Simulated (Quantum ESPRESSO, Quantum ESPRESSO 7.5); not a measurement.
## From contact to tunnelling: vacuum gaps between two Nb(110) faces

Wanted: T at the Fermi level along a series, and its decay constant, for vacuum gaps between two Nb(110) faces.

Method: plane-wave DFT, PBE, PseudoDojo norm-conserving pseudopotentials, in Quantum ESPRESSO 7.5.

**1. The structure**

The cell holds 16 atoms: 16 Nb. Its edges and angles: a = 3.320 Å, b = 2.875 Å, c = 38.214 Å, α = 90.0°, β = 90.0°, γ = 54.7°. It derives from Nb. Regions: left lead, 8 atoms (8 Nb); right lead, 8 atoms (8 Nb). The structure is stacked along c, and the current runs across the ab planes.

**2. Self-consistent run, 3 Å**

One periodic cell holds a stretch of lead, the junction and more lead; the atoms stay as built.

Input file j0.scf.in:

```
&control
  prefix = 'j0.scf'
  outdir = './out'
  pseudo_dir = './pseudo'
  calculation = 'scf'
  tprnfor = .true.
/
&system
  ibrav = 0
  nat = 16
  ntyp = 1
  ecutwfc = 74
  ecutrho = 296
  occupations = 'smearing'
  smearing = 'mv'
  degauss = 0.01
/
&electrons
  conv_thr = 1e-07
  mixing_beta = 0.25
  electron_maxstep = 120
  mixing_mode = 'local-TF'
/
ATOMIC_SPECIES
  Nb  92.9064  Nb.dojo-sr-pbe-0.4.1-standard.upf
CELL_PARAMETERS angstrom
  3.32000000000000 0.00000000000000 0.00000000000000
  1.66000000000000 2.34759451353934 0.00000000000000
  0.00000000000000 0.00000000000000 38.21391770309007
ATOMIC_POSITIONS crystal
  Nb  0.000000000000 0.000000000000 0.000000000000
  Nb  0.500000000000 0.000000000000 0.061432971405
  Nb  0.000000000000 0.000000000000 0.122865942811
  Nb  0.500000000000 0.000000000000 0.184298914216
  Nb  0.000000000000 0.000000000000 0.245731885621
  Nb  0.500000000000 0.000000000000 0.307164857027
  Nb  0.000000000000 0.000000000000 0.368597828432
  Nb  0.500000000000 0.000000000000 0.430030799837
  Nb  0.000000000000 0.000000000000 0.508536228757
  Nb  0.500000000000 0.000000000000 0.569969200163
  Nb  0.000000000000 0.000000000000 0.631402171568
  Nb  0.500000000000 0.000000000000 0.692835142973
  Nb  0.000000000000 0.000000000000 0.754268114379
  Nb  0.500000000000 0.000000000000 0.815701085784
  Nb  0.000000000000 0.000000000000 0.877134057189
  Nb  0.500000000000 0.000000000000 0.938567028595
K_POINTS automatic
  9 10 1 0 0 0
```

The run is started by

```sh
> OMP_NUM_THREADS=1 mpirun -n 8 pw.x -nk 4 -in j0.scf.in > j0.scf.out
```

What it wrote:

```text
Program PWSCF v.7.5 starts
[citation notice left out]

     Parallel version (MPI & OpenMP), running on       8 processor cores
     Number of MPI processes:                 8
     Threads/MPI process:                     1

     MPI processes distributed on     1 nodes
[...]
Current dimensions of program PWSCF are:
     Max number of different atomic species (ntypx) = 10
     Max number of k-points (npk) =  40000
     Max angular momentum in pseudopotentials (lmaxx) =  4
     Message from routine setup:
     using ibrav=0 with symmetry is DISCOURAGED, use correct ibrav instead

     K-points division:     npool     =       4
     R & G space division:  proc/nbgrp/npool/nimage =       2
     Subspace diagonalization in iterative solution of the eigenvalue problem:
     a serial algorithm will be used

     Parallelization info
     --------------------
     sticks:   dense  smooth     PW     G-vecs:    dense   smooth      PW
     Min         328     328    106                86404    86404   15613
     Max         329     329    107                86427    86427   15622
     Sum         657     657    213               172831   172831   31235

     Using Slab Decomposition

     bravais-lattice index     =            0
     lattice parameter (alat)  =       6.2739  a.u.
     unit-cell volume          =    2009.9226 (a.u.)^3
     number of atoms/cell      =           16
     number of atomic types    =            1
     number of electrons       =       208.00
     number of Kohn-Sham states=          125
     kinetic-energy cutoff     =      74.0000  Ry
     charge density cutoff     =     296.0000  Ry
     scf convergence threshold =      1.0E-07
     mixing beta               =       0.2500
     number of iterations used =            8  local-TF  mixing
     Exchange-correlation= PBE
                           (   1   4   3   4   0   0   0)

     celldm(1)=   6.273891  celldm(2)=   0.000000  celldm(3)=   0.000000
     celldm(4)=   0.000000  celldm(5)=   0.000000  celldm(6)=   0.000000

     crystal axes: (cart. coord. in units of alat)
               a(1) = (   1.000000   0.000000   0.000000 )
               a(2) = (   0.500000   0.707107   0.000000 )
               a(3) = (   0.000000   0.000000  11.510216 )

     reciprocal axes: (cart. coord. in units 2 pi/alat)
               b(1) = (  1.000000 -0.707107  0.000000 )
               b(2) = (  0.000000  1.414214  0.000000 )
               b(3) = (  0.000000  0.000000  0.086879 )

     PseudoPot. # 1 for Nb read from file:
     ./pseudo/Nb.dojo-sr-pbe-0.4.1-standard.upf
     Pseudo is Norm-conserving + core correction, Zval = 13.0
     Generated using ONCVPSP code by D. R. Hamann
     Using radial grid of 1680 points,  6 beta functions with:
                l(1) =   0
                l(2) =   0
                l(3) =   1
                l(4) =   1
                l(5) =   2
                l(6) =   2

     atomic species   valence    mass     pseudopotential
     Nb               13.00    92.90640     Nb( 1.00)

      4 Sym. Ops. (no inversion) found

   Cartesian axes

     site n.     atom                  positions (alat units)
         1        Nb     tau(   1) = (   0.0000000   0.0000000   0.0000000  )
         2        Nb     tau(   2) = (   0.5000000   0.0000000   0.7071068  )
         3        Nb     tau(   3) = (   0.0000000   0.0000000   1.4142136  )
         4        Nb     tau(   4) = (   0.5000000   0.0000000   2.1213203  )
         5        Nb     tau(   5) = (   0.0000000   0.0000000   2.8284271  )
         6        Nb     tau(   6) = (   0.5000000   0.0000000   3.5355339  )
         7        Nb     tau(   7) = (   0.0000000   0.0000000   4.2426407  )
         8        Nb     tau(   8) = (   0.5000000   0.0000000   4.9497475  )
         9        Nb     tau(   9) = (   0.0000000   0.0000000   5.8533619  )
        10        Nb     tau(  10) = (   0.5000000   0.0000000   6.5604687  )
        11        Nb     tau(  11) = (   0.0000000   0.0000000   7.2675755  )
        12        Nb     tau(  12) = (   0.5000000   0.0000000   7.9746823  )
        13        Nb     tau(  13) = (   0.0000000   0.0000000   8.6817891  )
        14        Nb     tau(  14) = (   0.5000000   0.0000000   9.3888958  )
        15        Nb     tau(  15) = (   0.0000000   0.0000000  10.0960026  )
        16        Nb     tau(  16) = (   0.5000000   0.0000000  10.8031094  )

     number of k points=    46  Marzari-Vanderbilt smearing, width (Ry)=  0.0100
                       cart. coord. in units 2pi/alat
        k(    1) = (   0.0000000   0.0000000   0.0000000), wk =   0.0222222
        k(    2) = (   0.0000000   0.1414214   0.0000000), wk =   0.0444444
        k(    3) = (   0.0000000   0.2828427   0.0000000), wk =   0.0444444
        k(    4) = (   0.0000000   0.4242641   0.0000000), wk =   0.0444444
        k(    5) = (   0.0000000   0.5656854   0.0000000), wk =   0.0444444
        k(    6) = (   0.0000000  -0.7071068   0.0000000), wk =   0.0222222
        k(    7) = (   0.1111111  -0.0785674   0.0000000), wk =   0.0444444
        k(    8) = (   0.1111111   0.0628539   0.0000000), wk =   0.0444444
        k(    9) = (   0.1111111   0.2042753   0.0000000), wk =   0.0444444
        k(   10) = (   0.1111111   0.3456966   0.0000000), wk =   0.0444444
[...]
k(   46) = (   0.4444444  -0.4556910   0.0000000), wk =   0.0444444

     Dense  grid:   172831 G-vectors     FFT dimensions: (  36,  30, 400)

     Estimated max dynamical RAM per process >     453.32 MB

     Estimated total dynamical RAM >       3.42 GB

     Initial potential from superposition of free atoms

     starting charge     207.9629, renormalised to     208.0000
     Starting wfcs are  160 randomized atomic wfcs

     total cpu time spent up to now is       31.3 secs

     per-process dynamical memory:   376.9 Mb

     Self-consistent Calculation

     iteration #  1     ecut=    74.00 Ry     beta= 0.25
     Davidson diagonalization with overlap
     ethr =  1.00E-02,  avg # of iterations =  2.9

     total cpu time spent up to now is      106.6 secs

     total energy              =   -1993.38277073 Ry
     estimated scf accuracy    <      12.84273505 Ry

     iteration #  2     ecut=    74.00 Ry     beta= 0.25
[...]
total energy              =   -1993.21194363 Ry
     estimated scf accuracy    <       2.87304206 Ry

     iteration #  3     ecut=    74.00 Ry     beta= 0.25
[...]
total energy              =   -1993.09470085 Ry
[...]
-12.4974 -12.4970 -12.4937 -12.4932 -12.4909 -12.4905 -12.4891 -12.4886
   -12.4864 -12.4853 -12.4685 -12.4674 -12.4459 -12.4338 -12.4282 -12.3961
    11.8582  11.9862  12.0417  12.4011  12.4617  13.0096  13.0622  13.6557
    13.6833  13.9969  14.0301  14.0696  14.0735  14.0921  14.1296  14.1811
    16.1288  16.1698  16.2138  16.2512  16.3179  16.3932  16.5580  16.6607
    16.8674  16.9882  17.0973  17.1008  17.1937  17.2086  17.2759  17.3335
    17.4161  17.4295  17.4852  17.5025  17.5097  17.5735  17.5796  17.5973
    17.6275  17.6298  17.6389  17.6394  17.7664  17.8106  17.8873  17.9056
    18.0416  18.0649  18.0860  18.1570  18.3352  18.7866  18.9160  18.9361
    19.0255  19.0485  19.0959  19.1765  19.2364

          k = 0.0000 0.2828 0.0000 ( 21692 PWs)   bands (ev):

   -37.1903 -37.1791 -36.9583 -36.9511 -36.9419 -36.9302 -36.9127 -36.8934
   -36.8715 -36.8501 -36.8295 -36.8085 -36.7901 -36.7725 -36.7604 -36.7544
   -13.5729 -13.5323 -13.5190 -13.4520 -13.4041 -13.3070 -13.2396 -13.1274
   -13.0878 -13.0706 -13.0674 -13.0372 -13.0344 -12.9625 -12.9554 -12.9450
   -12.9213 -12.9030 -12.8908 -12.8729 -12.8615 -12.8580 -12.8577 -12.8546
   -12.8136 -12.7802 -12.7735 -12.7707 -12.7294 -12.7288 -12.7256 -12.7251
   -12.7206 -12.7169 -12.7154 -12.7137 -12.6842 -12.6797 -12.6422 -12.6161
   -12.6069 -12.5746 -12.5511 -12.5507 -12.5385 -12.4814 -12.4303 -12.3984
    12.8559  12.9728  13.0246  13.3477  13.4032  13.8845  13.9292  14.4453
    14.4647  14.5853  14.6451  14.7134  14.8029  14.8375  14.8411  14.9213
    15.9278  16.1081  16.1370  16.2149  16.2434  16.2809  16.3301  16.6288
    16.8133  16.9246  17.0233  17.1366  17.3082  17.3176  17.3344  17.3360
    17.3424  17.3667  17.3735  17.3939  17.4176  17.4587  17.4617  17.4939
    17.5397  17.5627  17.6338  17.7254  17.7700  17.8121  17.8505  17.8565
    17.8659  18.1122  18.1810  18.1811  18.3666  18.4697  18.6236  18.6340
    18.6917  18.8459  18.9770  18.9808  19.0037

          k = 0.0000 0.4243 0.0000 ( 21646 PWs)   bands (ev):

   -37.1280 -37.1181 -36.8871 -36.8807 -36.8729 -36.8627 -36.8469 -36.8295
   -36.8098 -36.7905 -36.7720 -36.7529 -36.7363 -36.7202 -36.7092 -36.7040
   -13.4726 -13.4447 -13.4022 -13.3880 -13.3741 -13.3312 -13.3122 -13.2537
   -13.2464 -13.2434 -13.2385 -13.2278 -13.2245 -13.2194 -13.2063 -13.2062
   -13.1964 -13.1843 -13.1828 -13.1097 -13.0911 -13.0662 -13.0337 -13.0260
   -13.0180 -12.9959 -12.9936 -12.9919 -12.9863 -12.9837 -12.9528 -12.9385
   -12.9080 -12.8775 -12.8606 -12.8174 -12.7868 -12.7734 -12.7365 -12.7083
   -12.7028 -12.6782 -12.6650 -12.6205 -12.5490 -12.4801 -12.4310 -12.4013
    13.7260  13.8380  13.9070  14.1991  14.2784  14.4874  14.5597  14.6422
    14.6693  14.7333  14.8220  14.9288  14.9446  14.9542  14.9796  15.0134
    15.0495  15.0571  15.0803  15.1184  15.1249  15.2997  15.3720  15.8110
    15.8642  16.3271  16.3759  16.3774  16.4376  16.5650  16.8447  16.8684
    16.8889  17.0465  17.2535  17.2643  17.4062  17.4948  17.7406  18.2903
    18.4827  18.5323  18.6045  18.6370  18.6789  18.9070  18.9455  18.9498
    19.0399  19.0674  19.1059  19.1327  19.1390  19.1562  19.1572  19.2740
    19.3635  19.4162  19.5039  19.5836  19.5991

          k = 0.0000 0.5657 0.0000 ( 21542 PWs)   bands (ev):

   -37.0771 -37.0685 -36.8287 -36.8231 -36.8165 -36.8075 -36.7929 -36.7772
   -36.7592 -36.7418 -36.7250 -36.7075 -36.6924 -36.6775 -36.6675 -36.6628
   -13.6770 -13.6543 -13.5613 -13.5478 -13.5290 -13.5040 -13.4761 -13.4426
   -13.4086 -13.3736 -13.3720 -13.3399 -13.3386 -13.3245 -13.3163 -13.3087
   -13.3006 -13.2852 -13.2781 -13.2256 -13.2083 -13.2063 -13.2022 -13.1964
   -13.1804 -13.1719 -13.1465 -13.1075 -13.1038 -13.0627 -13.0430 -13.0165
   -12.9673 -12.9506 -12.9227 -12.8772 -12.8732 -12.8391 -12.8043 -12.7790
   -12.7769 -12.7652 -12.6978 -12.6128 -12.5438 -12.4783 -12.4317 -12.4037
    13.7929  13.8978  13.9457  13.9790  13.9960  14.0366  14.0555  14.1470
    14.1776  14.2390  14.2670  14.3204  14.3341  14.4602  14.5135  14.6183
    14.6568  14.7079  14.7211  14.8545  14.8607  14.8900  14.9915  15.4793
    15.6024  15.8992  16.0160  16.1486  16.2771  16.3825  16.4492  16.6595
    17.1590  17.1905  17.2657  17.4227  18.1008  18.1041  18.1070  18.4064
    18.5567  18.9741  19.0655  19.0815  19.1611  19.2309  19.4790  19.5446
    19.6165  19.6837  19.7074  20.0896  20.2948  20.3412  20.3943  20.5076
    20.5467  20.5877  20.6638  21.1829  21.1866

          k = 0.0000-0.7071 0.0000 ( 21500 PWs)   bands (ev):

   -37.0576 -37.0494 -36.8062 -36.8010 -36.7948 -36.7862 -36.7722 -36.7570
   -36.7398 -36.7231 -36.7070 -36.6901 -36.6755 -36.6611 -36.6514 -36.6470
   -13.7801 -13.7548 -13.6762 -13.6602 -13.6381 -13.6082 -13.5760 -13.5368
   -13.4971 -13.4546 -13.4167 -13.3803 -13.3777 -13.3578 -13.3441 -13.3371
   -13.3139 -13.2923 -13.2915 -13.2796 -13.2693 -13.2567 -13.2496 -13.2234
   -13.2116 -13.1889 -13.1675 -13.1495 -13.1041 -13.0942 -13.0574 -13.0320
   -13.0076 -12.9625 -12.9409 -12.9164 -12.8778 -12.8641 -12.8426 -12.8170
   -12.8030 -12.7698 -12.6921 -12.6092 -12.5416 -12.4776 -12.4320 -12.4047
    13.6950  13.7079  13.7135  13.7797  13.7941  13.8092  13.8589  13.8750
    13.9024  14.0275  14.1135  14.1384  14.1594  14.2058  14.2973  14.3604
    14.4644  14.4842  14.5363  14.6095  14.6421  14.7336  14.8988  15.5100
    15.6924  15.7463  15.8651  15.9993  16.3062  16.4619  16.5187  16.6511
    17.0317  17.2988  17.5519  17.7335  18.0094  18.3160  18.7148  18.7355
    18.8556  19.0315  19.0473  19.1020  19.1939  19.3764  19.5288  19.5512
    19.6139  19.7592  19.7928  20.0516  20.2797  20.5089  20.5124  20.7651
    20.8642  20.8719  20.9721  21.6575  21.8030

[...]
the Fermi energy is    17.3264 ev

!    total energy              =   -1993.09184190 Ry
     estimated scf accuracy    <       0.00000008 Ry
     smearing contrib. (-TS)   =       0.00216768 Ry
     internal energy E=F+TS    =   -1993.09400958 Ry

     The total energy is F=E-TS. E is the sum of the following terms:
     one-electron contribution =    -328.10607908 Ry
     hartree contribution      =     278.60398892 Ry
     xc contribution           =    -417.73494806 Ry
     ewald contribution        =   -1525.85697135 Ry

     convergence has been achieved in  16 iterations

     Forces acting on atoms (cartesian axes, Ry/au):

     atom    1 type  1   force =     0.00000000    0.00000000    0.00009956
     atom    2 type  1   force =     0.00000000    0.00000000   -0.00007343
     atom    3 type  1   force =     0.00000000    0.00000000    0.00051118
     atom    4 type  1   force =     0.00000000    0.00000000    0.00025261
     atom    5 type  1   force =     0.00000000    0.00000000   -0.00064225
     atom    6 type  1   force =     0.00000000    0.00000000    0.00301572
     atom    7 type  1   force =     0.00000000    0.00000000    0.00154042
     atom    8 type  1   force =     0.00000000    0.00000000    0.03913322
     atom    9 type  1   force =     0.00000000    0.00000000   -0.03913324
     atom   10 type  1   force =     0.00000000    0.00000000   -0.00154044
     atom   11 type  1   force =     0.00000000    0.00000000   -0.00301586
     atom   12 type  1   force =     0.00000000    0.00000000    0.00064234
     atom   13 type  1   force =     0.00000000    0.00000000   -0.00025253
     atom   14 type  1   force =     0.00000000    0.00000000   -0.00051128
     atom   15 type  1   force =     0.00000000    0.00000000    0.00007355
     atom   16 type  1   force =     0.00000000    0.00000000   -0.00009957

     Total force =     0.055563     Total SCF correction =     0.001409

[...]
=------------------------------------------------------------------------------=
   JOB DONE.
=------------------------------------------------------------------------------=
```

Elapsed: 21 min, on 8 MPI ranks of Arm Neoverse N1, shared host; peak memory 4 GiB; 2.8 h of CPU time.

Read from the output:

```
free energy  : -27117.3960 eV
Fermi energy : 17.33 eV
```

The run needed 16 iterations to bring the estimated error under 1e-07 Ry; the largest force on any atom, held or free, is 1.01 eV/Å.

(Part 1 of 5 ends here.)

[Logs are printed without paths, hosts, clocks, repeated set-up lines and the standing remarks that a program may print on its own settings, such as how far it seeks lower states.]

[Hosts, paths, dates, database ids (printed as entryN), source tags and the programs' standing remarks are cut or masked in the printed files.]

[Maps of the electrostatic potential energy from the unnamed code leave out the sawtooth potential of an applied field or a dipole correction, so their vacuum need not be flat; planar profiles and work functions include it.]
